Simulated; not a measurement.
Entries from a set of simulations; values are calculated unless marked as measured.

```json
{"subject": "SnI2 (model cell, started as fluorite): phonons and vibrational spectra", "lattice_ang": [[0.0, 3.9146, 3.9146], [3.9146, 0.0, 3.9146], [3.9146, 3.9146, 0.0]], "atoms": [["Sn", 0.0, 1.0, 0.0], ["I", 0.25, 0.25, 0.25], ["I", 0.75, 0.75, 0.75]], "method": "DFT r2SCAN, scalar-relativistic, plane waves, PAW", "program": "unnamed code", "settings_of_one_run": "cutoff 500 eV, 8×8×8 k-mesh, 2×2×2 q-mesh, fixed occupations", "cost": "4 runs, 16 min in all on 4 threads of Arm Neoverse V1, shared host (the runs of this entry)", "notes": "The structure was built from a prototype and need not be the compound’s stable phase. The program’s warnings: phonon interpolation lacks quadrupole term and vibrations at or below zero. The program warns that the interpolation holds no quadrupole term, so branches close to Γ can be off in this crystal. Spin-orbit coupling is left out, which can matter for the heavy elements here. The starting cell was built on a prototype and not taken from a measurement, so the phase need not exist. With the macroscopic field of the longitudinal modes the top of the zone-centre spectrum lies at 113 cm⁻¹, against 88 cm⁻¹ without it. These are harmonic frequencies at zero temperature: anharmonic shifts, linewidths and thermal expansion are left out.", "results": {"space_group_after_relaxation_within_0p01_a": "Fm-3m", "volume_per_atom": "40.0 Å³", "gap_on_the_k_mesh": "1.76 eV", "highest_optical_mode_at_the_zone_centre_no_lo_to_term": "88.1 cm⁻¹", "top_of_the_zone_centre_spectrum_with_the_field": "113 cm⁻¹", "lowest_optical_zone_centre_mode": "-33.8 cm⁻¹", "mean_high_frequency_dielectric_constant": "7.58", "largest_born_charge_third_of_the_trace": "4.55 e", "lowest_mode_on_the_q_mesh_acoustic_modes_at_gamma_apart": "-52.3 cm⁻¹", "highest_frequency_on_the_path_or_at_a_solved_wavevector": "113 cm⁻¹", "imaginary_modes_on_the_2x2x2_q_mesh": "yes"}}
```

[Logs are printed without paths, hosts, clocks, repeated set-up lines and the standing remarks that a program may print on its own settings, such as how far it seeks lower states.]

[Hosts, paths, dates, database ids (printed as entryN), source tags and the programs' standing remarks are cut or masked in the printed files.]
